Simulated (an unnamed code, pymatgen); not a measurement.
# Indexing a powder pattern

The list is the powder pattern of one crystalline phase, taken with neutrons of λ = 1.5402 Å. It contains Rh, Zr and S. Its calculated density is 5.29 g/cm³.

Calculated pattern (pymatgen): kinematic powder neutron diffraction, constant wavelength, bound coherent scattering lengths of natural elements, Lorentz factor 1/(sin² θ cos θ), nuclear scattering alone, no thermal factor. Listed are lines of intensity 2 or more between 10° and 115°.

| 2θ (°) | d (Å) | I |
| --- | --- | --- |
| 28.013 | 3.1819 | 74.0 |
| 34.486 | 2.5980 | 31.0 |
| 40.032 | 2.2499 | 85.6 |
| 49.569 | 1.8370 | 52.7 |
| 57.901 | 1.5909 | 91.9 |
| 65.530 | 1.4230 | 34.1 |
| 69.167 | 1.3567 | 29.4 |
| 72.718 | 1.2990 | 44.4 |
| 79.635 | 1.2026 | 53.4 |
| 86.402 | 1.1250 | 27.6 |
| 93.118 | 1.0606 | 34.8 |
| 96.487 | 1.0323 | 21.1 |
| 99.878 | 1.0062 | 100.0 |
| 106.781 | 0.9594 | 21.9 |
| 113.945 | 0.9185 | 98.4 |

**Task.** Index the lines, give the cell and say what the absences tell of the space group.

Take 1/d² = (2 sin θ/λ)² for each line. The values are whole multiples N of one number, 0.049386 Å⁻², so the metric is cubic with N = h² + k² + l².

```
 2θ (°)  1/d² (Å⁻²)   N       hkl  a = d√N (Å)
 28.013     0.09878   2       110       4.4998
 34.486     0.14816   3       111       4.4998
 40.032     0.19755   4       200       4.4998
 49.569     0.29632   6       211       4.4998
 57.901     0.39509   8       220       4.4999
 65.530     0.49387  10       310       4.4998
 69.167     0.54325  11       311       4.4998
 72.718     0.59263  12       222       4.4999
 79.635     0.69141  14       321       4.4998
 86.402     0.79018  16       400       4.4998
 93.118     0.88895  18  411, 330       4.4998
 96.487     0.93834  19       331       4.4998
 99.878     0.98773  20       420       4.4998
106.781     1.08651  22       332       4.4998
113.945     1.18527  24       422       4.4998
```

Cell: a = 4.4998 Å; volume 91.1 Å³.

In the true structure no condition holds for general hkl: the lattice is primitive. The space group sets no further condition on zones or rows. Absences alone leave P23, Pm-3, P432, P-43m and Pm-3m; intensities must choose among them. The listed lines don't settle it: they also obey conditions that the true group lacks (for one, 0kl: k+l=2n), since the lines that break them are weak, overlapped or out of range. Groups such as Pn-3, Pn-3m, P2_13 and P4_232, each with conditions of its own, can't be excluded from this list.

The cell's mass is ρV/1.6605 = 290 u, which 1 × ZrRhS3 (290.32 u each) matches.

The pattern was computed from this structure, ZrRhS₃, Pm-3m (no. 221):

```
site  atom    x    y    z
  1a    Rh    0    0    0
  1b    Zr  1/2  1/2  1/2
  3d     S  1/2    0    0
```

A made-up structure: cell and coordinates come from a PBEsol relaxation of a made-up starting structure.

Measured cost of the runs behind these results (ZrRhS3), all on 4 threads of Intel Xeon at 2.60GHz (Ice Lake), shared host:

| program | run | level | atoms | k-mesh | cutoff | wall time |
| --- | --- | --- | --- | --- | --- | --- |
| pymatgen | neutron powder pattern | – | – | – | – | 1.2 s |
| unnamed code | cell relaxation | PBEsol | 5 | 6×6×6 | 420 eV | 4.3 s |

[Logs are printed without paths, hosts, clocks, repeated set-up lines and the standing remarks that a program may print on its own settings, such as how far it seeks lower states.]

[A formula made up here can match a known compound.]
